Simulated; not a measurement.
# Simulated STM of Cr(110)-(2x1)-F, longbridge site, part 3 of 3

What would an STM show on Cr(110)-(2x1)-F, longbridge site at several biases?

Plane-wave DFT, PBE, built-in PAW (the session's first sound run).

So far, work function, upper face (eV): step 2 (relaxing the slab) 4.96; step 3 (band densities for the images) 4.96.

### Step 4. A changed input

Level of this step: plane-wave DFT, PBE, built-in PAW; Tersoff-Hamann images.

A run with a changed input: it repeats the earlier run that gave the images with kpoints.mp_grid.grid from [14, 26, 1] to [3, 6, 1]; its output block differs too.

File input.yaml:

```yaml
crystal:
  lattice:
    - [4.9883063258, 0.0, 0.0]
    - [0.8313843876, 2.3515101531, 0.0]
    - [0.0, 0.0, 24.4956435497]
  atoms:
    - { symbol: Cr, position: [0.0, 0.0, 0.3470004772] }
    - { symbol: Cr, position: [0.5, 0.0, 0.3470004772] }
    - { symbol: Cr, position: [0.25, 0.5, 0.4301363836] }
    - { symbol: Cr, position: [0.75, 0.5, 0.4301363836] }
    - { symbol: Cr, position: [0.0, 0.0, 0.5126805288] }
    - { symbol: Cr, position: [0.5, 0.0, 0.5107061351] }
    - { symbol: Cr, position: [0.2806526407, 0.5186209524, 0.593406726] }
    - { symbol: Cr, position: [0.7193473593, 0.4813790476, 0.593406726] }
    - { symbol: F, position: [0.0, 0.0, 0.6474702633] }
kpoints:
  mp_grid: { grid: [3, 6, 1] }
hamiltonian:
  xc: pbe
scf:
  occupations: { method: fermi_dirac, width: 0.05 }
  convergence: { dr2_threshold: 1.0e-09 }
  n_extra_bands: 20
efield:
  axis: 3
  dipole_correction: true
  ramp_position: 0.97
  ramp_width: 0.06
output:
  band_densities: [{ e_range: [-1.0, 0] }, { e_range: [0, 1.0] }]
  write_potential: true
  write_density: true
  volumetric_format: npy
basis:
  ecutwfc: "600 eV"
```

Started as:

```console
$ dft run input.yaml --threads 4 --pin off --max-ram 6144MiB --backend cpu --events-out ev --progress --plain --runs-dir out
```

Numbers of over 12 decimals in the logs are rounded to 6 here.

Log:

```text
[...]
Crystal: 9 atoms, lattice volume = 287.335 Å³
Basis set: ecut = 600 eV, 9513 PW (Γ)
Bands: 80, of which v1, the nominal top of the filled ones, is band 60 counted from 1 (59 counted from 0)
Symmetry: 2 space group operations
[...]
k-points: 10 of 18
[...]
SCF iter   1: F=—  HF=-27826.455179 eV  |F-HF|=—  |Δ(HF+E_count)|=         —  Δρ=8.50e-3  dr2=1.28e0  ethr=1.77e-3  p=-0.014 e·Å  D=-8.69e-3 V/Å  ΔV_dip=0.21 eV  dr2_dipole=9.79e-2  V_vac-E_F(+/−)=4.54/4.33 eV  ⟨swp⟩=9.4  Hψ=3639  notcnv=0  defer=2
[...]
SCF iter  13: F=-27826.422282 eV  HF=-27826.422282 eV  |F-HF|=6.11e-10  |Δ(HF+E_count)|=  7.09e-10  Δρ=2.79e-7  dr2=5.00e-10  ethr=1.00e-12  p=-0.001 e·Å  D=-6.46e-4 V/Å  ΔV_dip=0.02 eV  dr2_dipole=6.82e-11  V_vac-E_F(+/−)=4.92/4.90 eV  ⟨swp⟩=10.4  Hψ=2272  notcnv=0
SCF 1 converged in 13 iterations: F = -27826.422282 eV  dr2 = 5.00e-10
[...]
SCF converged after 13 iterations
Free energy (F): -27826.422282 eV
[...]
Internal energy: -27826.338432 eV  (E = F + TS)
E sigma→0 (E₀):  -27826.380357 eV
Entropy (-TS):   -0.083850 eV (-9.317 meV/atom)
Fermi energy:    3.405228 eV
Dipole field:    D = -0.000655 V/Å  (p = -0.001040 e·Å, saw-weighted, corrected)
Work function:   Φ+ = 4.9174 eV   Φ− = 4.9013 eV
[...]
--- Band table (eV; the first three rows and the last of 10) ---
  k-point 0: bands = [... 56 lower, 2.5423, 2.7359, 3.4762, 3.7349, 3.9580, 4.0554, 4.1566, 4.2067, ... 16 higher]
  k-point 1: bands = [... 56 lower, 2.3681, 2.6688, 2.7930, 3.0294, 3.2979, 3.5722, 3.7912, 3.9875, ... 16 higher]
  k-point 2: bands = [... 56 lower, 2.8995, 3.5105, 3.6062, 3.6759, 4.0565, 4.0841, 4.1636, 4.2454, ... 16 higher]
  k-point 9: bands = [... 56 lower, 2.2959, 2.3447, 2.4590, 3.1811, 3.3299, 3.5556, 3.6206, 3.7434, ... 16 higher]
--- Band densities, each state counted as filled ---
  window                                       electrons  max residual (eV)  cut levels
  e_range: [-1, 0]                              7.888889             3.5e-6           0
  e_range: [0, 1]                              15.111111             2.8e-4           0
```

The job ended after 9.2 s (4 threads of Intel Xeon Platinum 8488C (Sapphire Rapids), shared host; peak memory 1.3 GiB; 35 s of CPU time).

```
                                  quantity   this run  earlier run  difference
            work function, upper face (eV)      4.917        4.956      -0.038
             dipole along the normal (e·Å)  -0.001040    -0.001669      6.3e-4
              decay constant at -1 V (Å⁻¹)      1.349        1.267       0.082
corrugation at -1 V, setpoint from 3 Å (Å)     0.4208       0.3813       0.040
              decay constant at +1 V (Å⁻¹)      1.153        1.169      -0.016
corrugation at +1 V, setpoint from 3 Å (Å)     0.3816       0.3690       0.013
```

What moves beyond 0.01 in its unit (for the dipole 0.5 % and 5e-5 e·Å, for corrugations under 0.1 Å a tenth of their size): dipole along the normal (+0.000629 e·Å), decay constant at -1 V (+0.0825 Å⁻¹), corrugation at -1 V, setpoint from 3 Å (+0.0395 Å), work function, upper face (-0.0384 eV) and decay constant at +1 V (-0.0165 Å⁻¹), among others.

The change shows in the results, which are not taken further.

### Step 5. A changed input

This step: plane-wave DFT, PBE, built-in PAW; Tersoff-Hamann images, but for the change named below.

Another changed input: it repeats the earlier run that gave the images with scf.eigensolver.kind to davidson, basis.precision to f64 and hamiltonian.xc from pbe to r2scan; its output block differs too.

input.yaml: that of step 4 with these lines changed.

```diff
@@ -16,5 +16,5 @@
 kpoints:
-  mp_grid: { grid: [3, 6, 1] }
+  mp_grid: { grid: [14, 26, 1] }
 hamiltonian:
-  xc: pbe
+  xc: r2scan
 scf:
@@ -23,2 +23,3 @@
   n_extra_bands: 20
+  eigensolver: { kind: davidson }
 efield:
@@ -35 +36,2 @@
   ecutwfc: "600 eV"
+  precision: f64
```

Log:

```text
[...]
Crystal: 9 atoms, lattice volume = 287.335 Å³
Basis set: ecut = 600 eV, 9513 PW (Γ), exchange–correlation on 160×80×800 points (64 copies of the dense FFT grid, shifted against one another)
Bands: 80, of which v1, the nominal top of the filled ones, is band 60 counted from 1 (59 counted from 0)
Symmetry: 2 space group operations
[...]
k-points: 184 of 364
[...]
SCF iter   1: F=—  HF=-27865.155035 eV  |F-HF|=—  |Δ(HF+E_count)|=         —  Δρ=1.34e-2  dr2=1.54e0  dr2_τ=1.46e-1  ethr=1.77e-3  p=-0.014 e·Å  D=-8.69e-3 V/Å  ΔV_dip=0.21 eV  dr2_dipole=1.31e-1  V_vac-E_F(+/−)=4.46/4.25 eV  ⟨swp⟩=6.0  Hψ=62584  notcnv=0
[...]
SCF iter  14: F=-27865.110323 eV  HF=-27865.110323 eV  |F-HF|=1.93e-10  |Δ(HF+E_count)|=  7.13e-10  Δρ=2.36e-7  dr2=3.88e-10  dr2_τ=8.18e-12  ethr=2.37e-12  p=0.000 e·Å  D=2.71e-4 V/Å  ΔV_dip=-0.01 eV  dr2_dipole=8.72e-11  V_vac-E_F(+/−)=5.02/5.03 eV  ⟨swp⟩=2.6  Hψ=26385  notcnv=0
SCF 1 converged in 14 iterations: F = -27865.110323 eV  dr2 = 3.88e-10
[...]
SCF converged after 14 iterations
Free energy (F): -27865.110323 eV
[...]
Internal energy: -27865.041763 eV  (E = F + TS)
E sigma→0 (E₀):  -27865.076043 eV
Entropy (-TS):   -0.068559 eV (-7.618 meV/atom)
Fermi energy:    3.306897 eV
Dipole field:    D = 0.000261 V/Å  (p = 0.000414 e·Å, saw-weighted, corrected)
Work function:   Φ+ = 5.0230 eV   Φ− = 5.0294 eV
[...]
--- Band table (eV; the first three rows and the last of 184) ---
  k-point 0: bands = [... 56 lower, 2.3564, 2.5576, 3.3201, 3.6119, 3.8957, 3.9435, 4.1631, 4.2135, ... 16 higher]
  k-point 1: bands = [... 56 lower, 2.3168, 2.5901, 3.2240, 3.6059, 3.7201, 3.9074, 4.0607, 4.1926, ... 16 higher]
  k-point 2: bands = [... 56 lower, 2.3584, 2.6315, 3.0414, 3.3214, 3.5309, 3.8104, 3.9289, 4.1074, ... 16 higher]
  k-point 183: bands = [... 56 lower, 2.6765, 2.6909, 2.8921, 3.4568, 3.6418, 3.6561, 3.7464, 4.0817, ... 16 higher]
--- Band densities, each state counted as filled ---
  window                                       electrons  max residual (eV)  cut levels
  e_range: [-1, 0]                              6.802198             1.2e-5           0
  e_range: [0, 1]                              13.527473             4.8e-4           0
```

Elapsed: 5.2 min, on 4 threads; peak memory 3.7 GiB.

This step gave:

```
energy at zero smearing   : -27865.0760 eV
work function, upper face : 5.023 eV
dipole along the normal   : 4.14e-4 e·Å
decay constant at -1 V    : 1.281 Å⁻¹
decay constant at +1 V    : 1.193 Å⁻¹
```

Tip height over the top atom over a1 and a2. Constant current at the density 5.257e-06 e/Å^3, sample bias -1 V.

Values in Å, 12 rows by 16 columns, each cell a mean:
```
2.73 2.75 2.80 2.88 2.99 3.07 3.13 3.16 3.18 3.16 3.12 3.06 2.96 2.87 2.79 2.74
2.72 2.74 2.80 2.88 2.99 3.07 3.13 3.17 3.18 3.16 3.12 3.06 2.96 2.87 2.79 2.74
2.71 2.73 2.79 2.88 2.99 3.07 3.13 3.17 3.18 3.16 3.12 3.06 2.96 2.87 2.78 2.73
2.70 2.72 2.79 2.88 2.99 3.07 3.13 3.17 3.18 3.16 3.12 3.06 2.96 2.86 2.78 2.72
2.69 2.72 2.78 2.87 2.99 3.07 3.13 3.17 3.18 3.16 3.12 3.06 2.96 2.86 2.77 2.71
2.69 2.71 2.78 2.87 2.99 3.07 3.13 3.17 3.18 3.16 3.12 3.06 2.96 2.86 2.77 2.71
2.69 2.72 2.78 2.88 2.99 3.07 3.13 3.17 3.18 3.16 3.12 3.06 2.96 2.86 2.77 2.71
2.70 2.72 2.79 2.88 2.99 3.07 3.13 3.17 3.18 3.16 3.12 3.06 2.96 2.86 2.77 2.71
2.71 2.73 2.79 2.88 2.99 3.07 3.13 3.17 3.18 3.16 3.12 3.06 2.96 2.86 2.78 2.72
2.72 2.74 2.80 2.88 2.99 3.07 3.13 3.17 3.18 3.16 3.12 3.06 2.96 2.86 2.78 2.73
2.72 2.75 2.80 2.88 2.99 3.07 3.13 3.16 3.18 3.16 3.12 3.06 2.96 2.87 2.79 2.74
2.73 2.75 2.80 2.88 2.99 3.07 3.13 3.16 3.18 3.16 3.12 3.06 2.96 2.87 2.79 2.74
```
Columns: a1 from 0 to 0.95; rows upwards: a2 from 0 to 0.95.

Tip height over the top atom over a1 and a2. Constant current at the density 1.125e-05 e/Å^3, sample bias +1 V.

Ten even steps from '0' (2.73 Å) to '9' (3.16 Å):
```
22234678999998764322
22234678999998764322
12234578999998764322
11234578999998754321
11234578999998754321
01124578999998754211
00124578999998754210
00124578999998754210
00124578999998754210
00124578999998754210
00124578999998754210
00124578999998754210
00124578999998754210
01124578999998754211
11234578999998754321
11234578999998754321
12234678999998754322
22234678999998764322
22234678999998764322
22234678999998764322
```
Columns: a1 from 0 to 0.95; rows upwards: a2 from 0 to 0.95.

```
                                  quantity  this run  earlier run  difference
            work function, upper face (eV)     5.023        4.956       0.067
             dipole along the normal (e·Å)   4.14e-4    -0.001669      0.0021
              decay constant at -1 V (Å⁻¹)     1.281        1.267       0.014
corrugation at -1 V, setpoint from 3 Å (Å)    0.4990       0.3813        0.12
              decay constant at +1 V (Å⁻¹)     1.193        1.169       0.024
corrugation at +1 V, setpoint from 3 Å (Å)    0.4263       0.3690       0.057
```

What moves beyond 0.01 in its unit (for the dipole 0.5 % and 5e-5 e·Å, for corrugations under 0.1 Å a tenth of their size): dipole along the normal (+0.00208 e·Å), corrugation at -1 V, setpoint from 3 Å (+0.118 Å), work function, upper face (+0.0673 eV), corrugation at +1 V, setpoint from 3 Å (+0.0573 Å) and decay constant at +1 V (+0.0239 Å⁻¹), among others.

### Step 6. Outcome

```
work function                                                       : 4.96 eV
filled states, sample bias -0.3 V, setpoint the mean density at 3 Å : corrugation 0.36 Å, highest 1.1 Å off the nearest upper atom (Cr)
filled states, sample bias -0.3 V, setpoint the mean density at 5 Å : corrugation 0.18 Å, highest 1.4 Å off the nearest upper atom (Cr)
filled states, sample bias -1 V, setpoint the mean density at 3 Å   : corrugation 0.38 Å, highest 1.1 Å off the nearest upper atom (Cr)
filled states, sample bias -1 V, setpoint the mean density at 5 Å   : corrugation 0.20 Å, highest 1.4 Å off the nearest upper atom (Cr)
filled states, sample bias -2 V, setpoint the mean density at 3 Å   : corrugation 0.39 Å, highest 1.1 Å off the nearest upper atom (Cr)
filled states, sample bias -2 V, setpoint the mean density at 5 Å   : corrugation 0.21 Å, highest 1.4 Å off the nearest upper atom (Cr)
empty states, sample bias +0.3 V, setpoint the mean density at 3 Å  : corrugation 0.25 Å, highest 1.4 Å off the nearest upper atom (Cr)
empty states, sample bias +0.3 V, setpoint the mean density at 5 Å  : corrugation 0.14 Å, highest 1.4 Å off the nearest upper atom (Cr)
empty states, sample bias +1 V, setpoint the mean density at 3 Å    : corrugation 0.37 Å, highest 1.4 Å off the nearest upper atom (Cr)
empty states, sample bias +1 V, setpoint the mean density at 5 Å    : corrugation 0.20 Å, highest 1.4 Å off the nearest upper atom (Cr)
empty states, sample bias +2 V, setpoint the mean density at 3 Å    : corrugation 0.14 Å, highest 1.1 Å off the nearest upper atom (Cr)
empty states, sample bias +2 V, setpoint the mean density at 5 Å    : corrugation 0.051 Å, highest 1.4 Å off the nearest upper atom (Cr)
```

The bright spots lie over a point to the side of Cr or, by bias and height, over a site between the upper atoms in the filled states and over a site between the upper atoms or, by bias and height, over a point to the side of Cr in the empty states, with corrugations from 0.051 to 0.39 Å. Between 3 and 5 Å the density falls as exp(−2κz) with κ from 1.05 to 1.31 Å⁻¹, so the current drops by a factor of 8.2 to 14 per ångström. The Tersoff-Hamann model takes an s-wave tip and leaves out forces between tip and sample. The in-plane cell was held at the value typed in, not relaxed. The main runs have no spin polarisation; a magnetic state could lie lower and would change these results.

[Logs are printed without paths, hosts, clocks, repeated set-up lines and the standing remarks that a program may print on its own settings, such as how far it seeks lower states.]

[Hosts, paths, dates, database ids (printed as entryN), source tags and the programs' standing remarks are cut or masked in the printed files.]
